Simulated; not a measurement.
# How the conductance of Rh/LiH/Pt changes with thickness, part 4 of 6

Wanted: T(E), the conductance and its decay constant for Rh/LiH/Pt. The lower electrode is Rh fcc(001), the upper one Pt fcc(001); the barrier is LiH rock salt(001) (non-polar). In the first transport cell, after relaxation, the nearest pair of electrode and barrier is Rh–Li at 2.94 Å, along the normal, at the lower face and Pt–Li at 2.93 Å, along the normal, at the upper one. All share a net of side 2.772 Å, which strains the lower electrode by +2.4 %, the upper one by -1.2 % and the barrier by -2.2 %, against typed lattice constants near PBE's. The first steps treat the bulk electrodes alone.

PBE DFT, plane waves, PAW files (the session's first sound run).

So far, transmission at the Fermi level (a spin, zone mean): step 5 (transmission over a wide range of energy) 0.0623. Also channels of the lower lead: step 5 1.97.

## Step 6: Conductance on a fine mesh, atomic planes in the barrier 2, gap between the electrodes 7.91 Å

Level of this step: PBE DFT, plane waves, PAW files; ballistic transmission by layer matching between semi-infinite leads.

System of this step: Rh/LiH/Pt. The cell holds 23 atoms: 11 Rh, 2 H, 2 Li and 8 Pt. Cell: a = 2.772 Å, b = 2.772 Å, c = 54.703 Å, α = 90.0°, β = 90.0°, γ = 90.0°. Regions: left electrode, 11 atoms (11 Rh); barrier, 4 atoms (2 H and 2 Li); right electrode, 8 atoms (8 Pt). Vacuum lies along c.

The conductance needs T(E) within ten thermal energies of the Fermi level, on steps under 1.5 kT, and a finer mesh (26×26), since the current can rest on few wavevectors.

The input, input.yaml:

```yaml
crystal:
  lattice:
    - [2.772, 0.0, 0.0]
    - [0.0, 2.772, 0.0]
    - [0.0, 0.0, 54.7033104381]
  atoms:
    - { symbol: Rh, position: [0.0, 0.0, 0.1279630052] }
    - { symbol: Rh, position: [0.5, 0.5, 0.1622735072] }
    - { symbol: Rh, position: [0.0, 0.0, 0.1965840092] }
    - { symbol: Rh, position: [0.5, 0.5, 0.2308945111] }
    - { symbol: Rh, position: [0.0, 0.0, 0.2652050131] }
    - { symbol: Rh, position: [0.5, 0.5, 0.299515515] }
    - { symbol: Rh, position: [0.0, 0.0, 0.333826017] }
    - { symbol: Rh, position: [0.5, 0.5, 0.368136519] }
    - { symbol: Rh, position: [0.0, 0.0, 0.4024470209] }
    - { symbol: Rh, position: [0.5, 0.5, 0.4367575229] }
    - { symbol: Rh, position: [0.0, 0.0, 0.4694754959] }
    - { symbol: H, position: [0.5, 0.5, 0.5232513022] }
    - { symbol: Li, position: [0.0, 0.0, 0.523211226] }
    - { symbol: H, position: [0.0, 0.0, 0.5583141296] }
    - { symbol: Li, position: [0.5, 0.5, 0.5604767116] }
    - { symbol: Pt, position: [0.5, 0.5, 0.6140206842] }
    - { symbol: Pt, position: [0.0, 0.0, 0.6499461755] }
    - { symbol: Pt, position: [0.5, 0.5, 0.6869613121] }
    - { symbol: Pt, position: [0.0, 0.0, 0.7239764486] }
    - { symbol: Pt, position: [0.5, 0.5, 0.7609915851] }
    - { symbol: Pt, position: [0.0, 0.0, 0.7980067217] }
    - { symbol: Pt, position: [0.5, 0.5, 0.8350218582] }
    - { symbol: Pt, position: [0.0, 0.0, 0.8720369948] }
kpoints:
  mp_grid: { grid: [10, 10, 1] }
scf:
  occupations: { method: fermi_dirac, width: 0.1 }
  max_iter: 150
hamiltonian:
  xc: pbe
output:
  transmission:
    kmesh: [26, 26]
    e_range: [-0.26, 0.27]
    de: 0.0375
    leads: [[4, 5], [19, 20]]
```

Launch:

```console
$ dft run input.yaml --threads 4 --pin off --max-ram 12288MiB --backend cpu --events-out ev --progress --plain --runs-dir out
```

Numbers of over 12 decimals in the logs are rounded to 6 here.

The log of the run:

```text
[...]
Crystal: 23 atoms, lattice volume = 420.339 Å³
Basis set: ecut = 420 eV, 8371 PW (Γ)
Bands: 204, of which v1, the nominal top of the filled ones, is band 170 counted from 1 (169 counted from 0)
Symmetry: 8 space group operations
[...]
k-points: 21 of 100
[...]
SCF iter   1: F=—  HF=-171055.118039 eV  |F-HF|=—  |Δ(HF+E_count)|=         —  Δρ=2.02e-2  dr2=1.13e2  ethr=1.77e-3  ⟨swp⟩=6.1  Hψ=15123  notcnv=0  defer=130
[...]
SCF iter  11: F=-171054.803932 eV  HF=-171054.803932 eV  |F-HF|=2.41e-8  |Δ(HF+E_count)|=   1.35e-8  Δρ=1.63e-6  dr2=2.85e-8  ethr=2.95e-11  ⟨swp⟩=11.8  Hψ=13106  notcnv=0
SCF 1 converged in 11 iterations: F = -171054.803932 eV  dr2 = 2.85e-8
[...]
transmission: 538 of 5355 steps passed
transmission: 1071 of 5355 steps passed
[...]
transmission: 5355 of 5355 steps passed
SCF converged after 11 iterations
Free energy (F): -171054.803932 eV
[...]
Internal energy: -171053.749313 eV  (E = F + TS)
E sigma→0 (E₀):  -171054.276623 eV
Entropy (-TS):   -1.054619 eV (-45.853 meV/atom)
Fermi energy:    13.314012 eV
[...]
--- Band table (eV; the first three rows and the last of 21) ---
  k-point 0: bands = [... 166 lower, 12.9124, 12.9148, 13.0369, 13.1473, 13.1473, 13.1747, 13.2879, 13.3520, ... 30 higher]
  k-point 1: bands = [... 166 lower, 12.7541, 12.8976, 12.9464, 12.9958, 13.0234, 13.0507, 13.1075, 13.1600, ... 30 higher]
  k-point 2: bands = [... 166 lower, 12.6877, 12.7089, 12.7134, 12.7812, 12.8515, 12.8785, 12.9328, 13.1299, ... 30 higher]
  k-point 20: bands = [... 166 lower, 14.0379, 14.0409, 14.0425, 14.0809, 14.0809, 14.3808, 14.4756, 14.4876, ... 30 higher]
--- Transmission ---
  basis      : 69 plane waves across, 51 finite elements along
  points     : 105, standing for a mesh of 26 x 26
  filling    : by the input's occupations and mesh, since the crystals that have channels conduct as metals do. If one of these is a semiconductor, that mesh has misplaced its level
[...]
filled         : 3.8 meV under the level at which it is neutral
    channels       : 2.284024e0 a spin
    conductance    : 2.2977e15 S/m² at 300 K; may be off by some 0.0 % by where its bands' edges are placed, 3.9 % from the k-mesh, 0.0 % from the distance to neutral
    slowest decay  : 0.0228 /Å at (0.4615, 0.2692)
[...]
filled         : 15.8 meV over the level at which it is neutral
    channels       : 2.097633e0 a spin
[...]
slowest decay  : 0.0176 /Å at (0.5000, 0.4231)
  junction   : crystal 0 to crystal 1, 16.14 to 39.92 Å
    transmission   : 1.797700e-1 a spin
    conductance    : 1.7994e14 S/m² at 300 K (1.8092e14 on every other point, 1.8282e14 on every other energy)
    error estimate : 1.6 % from the energy spacing and 0.0 % from band edges of the leads and from resonances (wavevectors taken as independent; lower de), 6.2 % from the k-mesh, 7.2 % from the steps of its leads' Hamiltonians or their offsets (lay more layers), 3.2 % from the distance to neutral
    resistance     : 5.0986e-3 Ω µm² beyond half of each lead's own
```

Wall time 3.4 min (4 threads of Arm Neoverse V1, shared host); peak memory 2.6 GiB.

Numbers from this step:

| Property | Result |
| --- | --- |
| free energy | -171054.8039 eV |
| Fermi energy | 13.31 eV |
| transmission at the Fermi level (a spin, zone mean) | 0.1798 |
| channels of the lower lead | 2.284 |
| channels of the upper lead | 2.098 |
| potential step in the lower lead | 1.9 meV |
| ballistic conductance of the lower lead | 2.30e15 S/m² |
| potential step in the upper lead | 13.4 meV |
| ballistic conductance of the upper lead | 2.07e15 S/m² |
| junction conductance | 1.80e14 S/m² |
| error estimates by source, in the log's order | 1.6, 0, 6.2, 7.2, 3.2 % |
| resistance-area product beyond the leads | 0.005099 Ω um² |

One spin. The transmission, zone mean by energy, zero at the Fermi level:

| energy (eV) | transmission, zone mean |
| --- | --- |
| -0.260 | 0.244 |
| -0.223 | 0.238 |
| -0.185 | 0.228 |
| -0.147 | 0.223 |
| -0.110 | 0.217 |
| -0.072 | 0.201 |
| -0.035 | 0.195 |
| 0.003 | 0.180 |
| 0.040 | 0.160 |
| 0.077 | 0.152 |
| 0.115 | 0.153 |
| 0.152 | 0.149 |
| 0.190 | 0.135 |
| 0.228 | 0.127 |
| 0.265 | 0.120 |

One spin. The open channels, zone mean by energy, zero at the Fermi level:

| energy (eV) | lower lead | upper lead |
| --- | --- | --- |
| -0.260 | 2.06 | 2.30 |
| -0.223 | 2.06 | 2.41 |
| -0.185 | 2.09 | 2.35 |
| -0.147 | 2.20 | 2.31 |
| -0.110 | 2.21 | 2.21 |
| -0.072 | 2.25 | 2.21 |
| -0.035 | 2.27 | 2.15 |
| 0.003 | 2.28 | 2.10 |
| 0.040 | 2.28 | 1.94 |
| 0.077 | 2.30 | 1.69 |
| 0.115 | 2.36 | 1.55 |
| 0.152 | 2.31 | 1.40 |
| 0.190 | 2.42 | 1.30 |
| 0.228 | 2.40 | 1.18 |
| 0.265 | 2.53 | 1.09 |

Transmission over k1 and k2. At 0.0025 eV from the Fermi level; zeros and values more than six decades under the largest are shown at that floor.

log10 of the mean of each cell. Values, 12 rows by 16 columns:
```
-0.9 -0.6 -1.6 -2.1 -2.2 -2.9 -3.2 -2.9 -3.2 -3.1 -3.1 -2.6 -2.1 -2.0 -1.1 -0.5
-3.0 -1.5 -1.3 -1.4 -1.2 -1.3 -1.4 -1.4 -1.4 -1.4 -1.4 -1.2 -1.2 -1.4 -1.4 -1.8
-3.5 -2.0 -1.4 -0.8 -0.6 -0.6 -0.7 -0.7 -0.7 -0.7 -0.6 -0.6 -0.7 -1.0 -1.6 -2.3
-4.1 -2.5 -1.5 -0.8 -0.5 -0.4 -0.3 -0.3 -0.3 -0.3 -0.3 -0.4 -0.6 -1.0 -1.8 -3.0
-4.3 -2.9 -1.6 -0.9 -0.5 -0.2 -0.3 -0.2 -0.1 -0.2 -0.2 -0.3 -0.6 -1.1 -2.0 -4.2
-4.4 -2.8 -1.6 -0.9 -0.5 -0.2 -0.1 -0.1 -0.2 -0.1 -0.2 -0.3 -0.6 -1.2 -1.9 -3.8
-4.2 -2.7 -1.6 -1.0 -0.5 -0.2 -0.2 -0.1 -0.2 -0.1 -0.2 -0.3 -0.6 -1.2 -1.9 -3.8
-4.3 -2.8 -1.6 -0.8 -0.5 -0.3 -0.3 -0.2 -0.2 -0.2 -0.3 -0.4 -0.6 -1.1 -2.0 -3.6
-4.1 -2.1 -1.4 -0.7 -0.6 -0.5 -0.4 -0.4 -0.4 -0.4 -0.4 -0.5 -0.6 -0.9 -1.6 -2.6
-3.1 -1.9 -1.4 -1.0 -0.8 -0.9 -1.0 -1.0 -1.0 -1.1 -0.9 -0.8 -0.8 -1.2 -1.6 -2.2
-1.1 -1.1 -1.3 -1.7 -1.6 -1.9 -2.0 -1.9 -2.0 -2.0 -2.1 -1.8 -1.6 -1.6 -1.3 -0.8
-1.3 -0.7 -2.3 -2.8 -3.1 -3.8 -4.3 -4.0 -4.3 -4.2 -4.2 -3.5 -3.0 -2.6 -1.2 -0.7
```
Columns: k1 (b1) from -0.5 to 0.462; rows upwards: k2 (b2) from -0.5 to 0.462.

G = 1.8e14 S/m² (1/G = 0.00556 Ω µm²). The largest error estimate is 7.2 %, from the leads' potential steps. In the worse lead the potential repeats within 13 meV, which the program lets pass, though it still puts 7.2 % of error on the junction's conductance through them. By hand, Landauer's formula with T at one energy: G = (e²/h) ΣT / A = 3.874e-5 S × 0.360 / 7.684 Å² = 1.8e14 S/m², with T summed over both spins. The printed value averages T over the Fermi window and is 0.99 times this.

## Step 7: Conductance, atomic planes in the barrier 3, gap between the electrodes 9.91 Å

System of this step: Rh/LiH/Pt. The cell holds 25 atoms: 11 Rh, 3 H, 3 Li and 8 Pt. Cell: a = 2.772 Å, b = 2.772 Å, c = 56.705 Å, α = 90.0°, β = 90.0°, γ = 90.0°. Regions: left electrode, 11 atoms (11 Rh); barrier, 6 atoms (3 H and 3 Li); right electrode, 8 atoms (8 Pt). Vacuum lies along c.

Barrier layers are added or taken out in the middle, and the relaxed faces stay.

The input, input.yaml:

```yaml
crystal:
  lattice:
    - [2.772, 0.0, 0.0]
    - [0.0, 2.772, 0.0]
    - [0.0, 0.0, 56.704642237]
  atoms:
    - { symbol: Rh, position: [0.0, 0.0, 0.1234466831] }
    - { symbol: Rh, position: [0.5, 0.5, 0.1565462313] }
    - { symbol: Rh, position: [0.0, 0.0, 0.1896457795] }
    - { symbol: Rh, position: [0.5, 0.5, 0.2227453278] }
    - { symbol: Rh, position: [0.0, 0.0, 0.255844876] }
    - { symbol: Rh, position: [0.5, 0.5, 0.2889444242] }
    - { symbol: Rh, position: [0.0, 0.0, 0.3220439724] }
    - { symbol: Rh, position: [0.5, 0.5, 0.3551435206] }
    - { symbol: Rh, position: [0.0, 0.0, 0.3882430689] }
    - { symbol: Rh, position: [0.5, 0.5, 0.4213426171] }
    - { symbol: Rh, position: [0.0, 0.0, 0.452905843] }
    - { symbol: H, position: [0.5, 0.5, 0.5047836878] }
    - { symbol: Li, position: [0.0, 0.0, 0.504745026] }
    - { symbol: H, position: [0.0, 0.0, 0.5393997183] }
    - { symbol: Li, position: [0.5, 0.5, 0.5400529032] }
    - { symbol: H, position: [0.5, 0.5, 0.5739029763] }
    - { symbol: Li, position: [0.0, 0.0, 0.5759892322] }
    - { symbol: Pt, position: [0.0, 0.0, 0.6276434257] }
    - { symbol: Pt, position: [0.5, 0.5, 0.6623009638] }
    - { symbol: Pt, position: [0.0, 0.0, 0.6980096893] }
    - { symbol: Pt, position: [0.5, 0.5, 0.7337184148] }
    - { symbol: Pt, position: [0.0, 0.0, 0.7694271404] }
    - { symbol: Pt, position: [0.5, 0.5, 0.8051358659] }
    - { symbol: Pt, position: [0.0, 0.0, 0.8408445914] }
    - { symbol: Pt, position: [0.5, 0.5, 0.8765533169] }
kpoints:
  mp_grid: { grid: [10, 10, 1] }
scf:
  occupations: { method: fermi_dirac, width: 0.1 }
  max_iter: 150
hamiltonian:
  xc: pbe
output:
  transmission:
    kmesh: [26, 26]
    e_range: [-0.26, 0.27]
    de: 0.0375
    leads: [[4, 5], [21, 22]]
```

The log of the run:

```text
[...]
Crystal: 25 atoms, lattice volume = 435.718 Å³
Basis set: ecut = 420 eV, 8681 PW (Γ)
Bands: 206, of which v1, the nominal top of the filled ones, is band 172 counted from 1 (171 counted from 0)
Symmetry: 8 space group operations
[...]
k-points: 21 of 100
[...]
SCF iter   1: F=—  HF=-171276.545541 eV  |F-HF|=—  |Δ(HF+E_count)|=         —  Δρ=1.82e-2  dr2=7.67e1  ethr=1.77e-3  ⟨swp⟩=6.2  Hψ=15299  notcnv=0  defer=133
[...]
SCF iter  11: F=-171276.183571 eV  HF=-171276.183571 eV  |F-HF|=8.29e-8  |Δ(HF+E_count)|=   8.76e-9  Δρ=1.76e-6  dr2=8.76e-8  ethr=2.92e-11  ⟨swp⟩=12.3  Hψ=13884  notcnv=0
SCF 1 converged in 11 iterations: F = -171276.183571 eV  dr2 = 8.76e-8
[...]
transmission: 536 of 5355 steps passed
transmission: 1071 of 5355 steps passed
[...]
transmission: 5355 of 5355 steps passed
SCF converged after 11 iterations
Free energy (F): -171276.183571 eV
[...]
Internal energy: -171275.126604 eV  (E = F + TS)
E sigma→0 (E₀):  -171275.655087 eV
Entropy (-TS):   -1.056967 eV (-42.279 meV/atom)
Fermi energy:    12.883929 eV
[...]
--- Band table (eV; the first three rows and the last of 21) ---
  k-point 0: bands = [... 168 lower, 12.4824, 12.5047, 12.6069, 12.7177, 12.7177, 12.7447, 12.8579, 12.9226, ... 30 higher]
  k-point 1: bands = [... 168 lower, 12.3322, 12.4678, 12.5301, 12.5659, 12.5935, 12.6326, 12.6779, 12.7329, ... 30 higher]
  k-point 2: bands = [... 168 lower, 12.2578, 12.2792, 12.3162, 12.3512, 12.4216, 12.4490, 12.5002, 12.7001, ... 30 higher]
  k-point 20: bands = [... 168 lower, 13.6078, 13.6108, 13.6118, 13.6507, 13.6507, 13.9518, 14.0455, 14.0592, ... 30 higher]
--- Transmission ---
  basis      : 69 plane waves across, 51 finite elements along
  points     : 105, standing for a mesh of 26 x 26
[...]
filled         : 3.8 meV under the level at which it is neutral
    channels       : 2.284024e0 a spin
[...]
slowest decay  : 0.0228 /Å at (0.4615, 0.2692)
[...]
filled         : 15.7 meV over the level at which it is neutral
    channels       : 2.097633e0 a spin
[...]
slowest decay  : 0.0176 /Å at (0.5000, 0.4231)
  junction   : crystal 0 to crystal 1, 16.14 to 41.92 Å
    transmission   : 1.076038e-1 a spin
[...]
resistance     : 8.6407e-3 Ω µm² beyond half of each lead's own
```

Wall time 4.6 min (4 threads); peak memory 2.7 GiB.

Numbers from this step:

* free energy: -171276.1836 eV
* Fermi energy: 12.88 eV
* transmission at the Fermi level (a spin, zone mean): 0.1076
* potential step in the lower lead: 1.8 meV
* junction conductance: 1.10e14 S/m²
* error estimates by source, in the log's order: 1, 0, 7.1, 8, 4.7 %
* resistance-area product beyond the leads: 0.008641 Ω um²

One spin. Transmission, zone mean against energy, zero at the Fermi level:

| energy (eV) | transmission, zone mean |
| --- | --- |
| -0.260 | 0.178 |
| -0.223 | 0.168 |
| -0.185 | 0.151 |
| -0.147 | 0.145 |
| -0.110 | 0.143 |
| -0.072 | 0.133 |
| -0.035 | 0.124 |
| 0.003 | 0.108 |
| 0.040 | 0.0934 |
| 0.077 | 0.0888 |
| 0.115 | 0.0907 |
| 0.152 | 0.0852 |
| 0.190 | 0.0763 |
| 0.228 | 0.0702 |
| 0.265 | 0.0650 |

One spin. Table of open channels, zone mean by energy, zero at the Fermi level:

(Unchanged from step 6.)

Transmission over k1 and k2. At 0.0025 eV from the Fermi level; zeros and values more than six decades under the largest are shown at that floor.

log10 of the mean of each cell; the least values stand at a floor. Values, 12 rows by 16 columns:
```
-1.3 -1.1 -2.2 -3.1 -3.3 -4.1 -4.3 -4.1 -4.4 -4.2 -4.2 -3.8 -3.1 -2.8 -1.6 -1.0
-4.1 -2.2 -1.8 -1.8 -1.7 -1.9 -2.1 -2.2 -2.1 -2.1 -2.1 -1.8 -1.6 -1.9 -1.9 -2.5
-5.2 -3.0 -2.0 -1.1 -1.0 -1.0 -1.0 -1.1 -1.0 -1.1 -1.0 -1.0 -1.0 -1.4 -2.3 -3.5
-6.0 -3.6 -2.1 -1.2 -0.8 -0.6 -0.5 -0.5 -0.5 -0.5 -0.5 -0.7 -0.9 -1.5 -2.5 -4.4
-5.8 -4.0 -2.4 -1.4 -0.8 -0.4 -0.4 -0.3 -0.3 -0.3 -0.4 -0.5 -1.0 -1.7 -2.8 -5.7
-5.6 -4.0 -2.4 -1.4 -0.8 -0.4 -0.3 -0.2 -0.3 -0.2 -0.3 -0.5 -0.9 -1.8 -2.8 -5.5
-5.4 -3.8 -2.4 -1.4 -0.8 -0.4 -0.3 -0.2 -0.2 -0.2 -0.3 -0.5 -1.0 -1.8 -2.8 -5.4
-5.9 -3.9 -2.3 -1.3 -0.8 -0.5 -0.4 -0.3 -0.3 -0.3 -0.5 -0.6 -0.9 -1.6 -2.8 -5.2
-6.0 -3.2 -2.0 -1.1 -0.9 -0.8 -0.7 -0.7 -0.7 -0.7 -0.7 -0.8 -0.9 -1.3 -2.4 -3.8
-4.4 -2.7 -1.9 -1.4 -1.2 -1.3 -1.4 -1.5 -1.5 -1.6 -1.4 -1.3 -1.2 -1.6 -2.2 -3.2
-1.6 -1.6 -1.9 -2.3 -2.4 -2.6 -2.9 -2.8 -2.9 -2.8 -2.9 -2.5 -2.3 -2.2 -1.9 -1.4
-1.4 -1.2 -3.1 -4.0 -4.4 -5.4 -5.7 -5.4 -5.6 -5.6 -5.7 -4.9 -4.2 -3.7 -1.7 -1.2
```
Columns: k1 (b1) from -0.5 to 0.462; rows upwards: k2 (b2) from -0.5 to 0.462.

G = 1.1e14 S/m² (1/G = 0.00910 Ω µm²), 0.61 times the step before of this kind. The largest error estimate is 8 %, from the leads' potential steps. In the worse lead the potential repeats within 13 meV, which the program lets pass, though it still puts 8 % of error on the junction's conductance through them.

## Step 8: Conductance, 27 atoms

System of this step: Rh/LiH/Pt. The cell holds 27 atoms: 11 Rh, 4 H, 4 Li and 8 Pt. Its edges and angles: a = 2.772 Å, b = 2.772 Å, c = 58.706 Å, α = 90.0°, β = 90.0°, γ = 90.0°. Regions: left electrode, 11 atoms (11 Rh); barrier, 8 atoms (4 H and 4 Li); right electrode, 8 atoms (8 Pt). Vacuum lies along c.

Barrier layers are added or taken out in the middle, and the relaxed faces stay.

The input, input.yaml:

```yaml
crystal:
  lattice:
    - [2.772, 0.0, 0.0]
    - [0.0, 2.772, 0.0]
    - [0.0, 0.0, 58.7059740358]
  atoms:
    - { symbol: Rh, position: [0.0, 0.0, 0.1192382907] }
    - { symbol: Rh, position: [0.5, 0.5, 0.1512094499] }
    - { symbol: Rh, position: [0.0, 0.0, 0.1831806091] }
    - { symbol: Rh, position: [0.5, 0.5, 0.2151517682] }
    - { symbol: Rh, position: [0.0, 0.0, 0.2471229274] }
    - { symbol: Rh, position: [0.5, 0.5, 0.2790940866] }
    - { symbol: Rh, position: [0.0, 0.0, 0.3110652458] }
    - { symbol: Rh, position: [0.5, 0.5, 0.3430364049] }
    - { symbol: Rh, position: [0.0, 0.0, 0.3750075641] }
    - { symbol: Rh, position: [0.5, 0.5, 0.4069787233] }
    - { symbol: Rh, position: [0.0, 0.0, 0.4374659346] }
    - { symbol: H, position: [0.5, 0.5, 0.4875752237] }
    - { symbol: Li, position: [0.0, 0.0, 0.4875378799] }
    - { symbol: H, position: [0.0, 0.0, 0.5210453236] }
    - { symbol: Li, position: [0.5, 0.5, 0.521607928] }
    - { symbol: H, position: [0.5, 0.5, 0.5551019361] }
    - { symbol: Li, position: [0.0, 0.0, 0.5557328534] }
    - { symbol: H, position: [0.0, 0.0, 0.5884289515] }
    - { symbol: Li, position: [0.5, 0.5, 0.5904440854] }
    - { symbol: Pt, position: [0.5, 0.5, 0.6403373476] }
    - { symbol: Pt, position: [0.0, 0.0, 0.6738133836] }
    - { symbol: Pt, position: [0.5, 0.5, 0.7083047712] }
    - { symbol: Pt, position: [0.0, 0.0, 0.7427961588] }
    - { symbol: Pt, position: [0.5, 0.5, 0.7772875465] }
    - { symbol: Pt, position: [0.0, 0.0, 0.8117789341] }
    - { symbol: Pt, position: [0.5, 0.5, 0.8462703217] }
    - { symbol: Pt, position: [0.0, 0.0, 0.8807617093] }
kpoints:
  mp_grid: { grid: [10, 10, 1] }
scf:
  occupations: { method: fermi_dirac, width: 0.1 }
  max_iter: 150
hamiltonian:
  xc: pbe
output:
  transmission:
    kmesh: [26, 26]
    e_range: [-0.26, 0.27]
    de: 0.0375
    leads: [[4, 5], [23, 24]]
```

The log of the run:

```text
[...]
Crystal: 27 atoms, lattice volume = 451.096 Å³
Basis set: ecut = 420 eV, 8961 PW (Γ)
Bands: 209, of which v1, the nominal top of the filled ones, is band 174 counted from 1 (173 counted from 0)
Symmetry: 8 space group operations
[...]
k-points: 21 of 100
[...]
channels       : 2.284024e0 a spin
[...]
slowest decay  : 0.0228 /Å at (0.4615, 0.2692)
[...]
filled         : 15.6 meV over the level at which it is neutral
    channels       : 2.121302e0 a spin
[...]
slowest decay  : 0.0175 /Å at (0.5000, 0.4231)
  junction   : crystal 0 to crystal 1, 16.14 to 43.92 Å
    transmission   : 6.351690e-2 a spin
[...]
resistance     : 1.5235e-2 Ω µm² beyond half of each lead's own
[key lines of the parts left out:]
SCF converged after 14 iterations
Free energy (F): -171497.566384 eV
Fermi energy:    12.486168 eV
```

It took 4 min on 4 threads; peak memory 2.8 GiB; 14 min of CPU time.

G = 6.4e13 S/m² (1/G = 0.0157 Ω µm²), 0.58 times the step before of this kind. The largest error estimate is 8.1 %, from the leads' potential steps. In the worse lead the potential repeats within 14 meV, which the program lets pass, though it still puts 8.1 % of error on the junction's conductance through them.

(Part 4 of 6 ends here.)

[Logs are printed without paths, hosts, clocks, repeated set-up lines and the standing remarks that a program may print on its own settings, such as how far it seeks lower states.]

[Hosts, paths, dates, database ids (printed as entryN), source tags and the programs' standing remarks are cut or masked in the printed files.]
